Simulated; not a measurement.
Computed results, one entry a study.

```
! title: Al2SeTe monolayer in a perpendicular field
! method: plane-wave DFT, PBE-D3(BJ), built-in PAW (and 1 further level or step)
! program: unnamed code
! settings of one run: cutoff 420 eV, 12×12×1 k-mesh, smearing width 0.02585 eV, 1 layers, stack Al2SeTe monolayer
! cost: 4 runs, 96 s in all on 2 threads of Intel Xeon Platinum 8488C (Sapphire Rapids), shared host (the runs of this entry)
! notes: The program’s warnings: xc potential rough in thin density. Semilocal functionals give gaps that are too small, and excitons are not included. Spin-orbit coupling is left out, which matters for the bands of elements this heavy.
! gap without field: 1.57 eV
! ionisation energy, upper face: 5.33 eV
! electron affinity, upper face: 3.76 eV
! step between the vacuum levels: 0.158 eV
! equivalent conductor thickness, atoms held: 7.08 Å
CELL_PARAMETERS angstrom
3.90219 0.00000 0.00000
-1.95109 3.37939 0.00000
0.00000 0.00000 23.01714
ATOMIC_POSITIONS crystal
Te 0.33333 0.66667 0.39101
Al 0.00000 0.00000 0.45040
Al 0.00000 0.00000 0.56141
Se 0.33333 0.66667 0.60899
```

[Logs are printed without paths, hosts, clocks, repeated set-up lines and the standing remarks that a program may print on its own settings, such as how far it seeks lower states.]

[Hosts, paths, dates, database ids (printed as entryN), source tags and the programs' standing remarks are cut or masked in the printed files.]

[Maps of the electrostatic potential energy from the program leave out the sawtooth potential of an applied field or a dipole correction, so their vacuum need not be flat; planar profiles and work functions include it.]
